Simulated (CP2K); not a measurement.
Consider norbornadiene at its PBE geometry (Å).

```xyz
15

C    -0.1972    0.1034    1.2757
C    -0.6312    0.9533    0.0411
C     0.7661    1.1921   -0.5692
C     1.4800    0.0756   -0.3676
C     0.5661   -0.9199    0.3782
C    -0.5897   -1.2855   -0.5773
C    -1.3030   -0.1686   -0.7784
H    -1.0456   -0.3417    1.8121
H     0.4615    0.6489    1.9642
H    -1.2368    1.8467    0.2218
H     1.0617    2.0904   -1.1057
H     2.4905   -0.1451   -0.7029
H     1.0679   -1.7580    0.8713
H    -0.7306   -2.2636   -1.0306
H    -2.1598   -0.0279   -1.4327
```

Method: CP2K XAS_TDP, all-electron GAPW, PBEh(45%), aug-cc-pVDZ, TDA, GW2X-corrected core level, no relativity.

Where do the C K-edge lines lie, and how strong are they?

Leading lines: C1 288.58 eV, C2 290.05 eV and C3 286.66 eV. The leading line of an atom is its first one with 35 % of the strongest within 2.5 eV of its lowest line over the strength cut. Core ionisation energies at this level: C2 291.82, C3 291.37 and C1 291.56 eV.

The first six lines of each atom with a strength over 0.0015:

| atom | energy (eV) | states | strength, one atom | above the computed threshold |
| --- | --- | --- | --- | --- |
| C1 (bonded to 2 C and 2 H) | 288.58 | 1 | 0.0225 |  |
|  | 289.82 | 1 | 0.0074 |  |
|  | 290.44 | 1 | 0.0196 |  |
|  | 291.20 | 1 | 0.0026 |  |
|  | 291.86 | 1 | 0.0156 | yes |
|  | 292.44 | 1 | 0.0022 | yes |
| C2 (bonded to 3 C and H), 2 alike | 290.05 | 1 | 0.0111 |  |
|  | 290.96 | 1 | 0.0047 |  |
|  | 291.08 | 1 | 0.0017 |  |
|  | 291.61 | 1 | 0.0025 |  |
|  | 291.75 | 1 | 0.0055 |  |
|  | 292.02 | 1 | 0.0165 | yes |
| C3 (bonded to 2 C and H), 4 alike | 286.66 | 1 | 0.0471 |  |
|  | 289.65 | 1 | 0.0078 |  |
|  | 290.02 | 1 | 0.0085 |  |
|  | 290.56 | 1 | 0.0017 |  |
|  | 290.62 | 1 | 0.0020 |  |
|  | 291.60 | 1 | 0.0027 | yes |

Lines are vertical, at one geometry, with no vibrational structure. GW2X ionisation energies and lines can be off by 1 to 2 eV either way, and a good line position may hide errors that cancel. These values hold no scalar relativity, about 0.1 eV for C 1s. Rydberg lines, and the discretised continuum above threshold, depend on the basis and the box.

Cost of the run (CP2K, core-level spectrum, PBEh(45%), all-electron, C7H8, 15 atoms, basis aug-cc-pVDZ): 74 s of wall time on 4 threads of Intel Xeon Platinum 8259CL at 2.50GHz (Skylake/Cascade Lake), shared host.

[Banner, clock and machine lines of the logs are left out without a mark of their own.]

[Logs are printed without paths, hosts, clocks, repeated set-up lines and the standing remarks that a program may print on its own settings, such as how far it seeks lower states.]

[Hosts, paths, dates, database ids (printed as entryN), source tags and the programs' standing remarks are cut or masked in the printed files.]
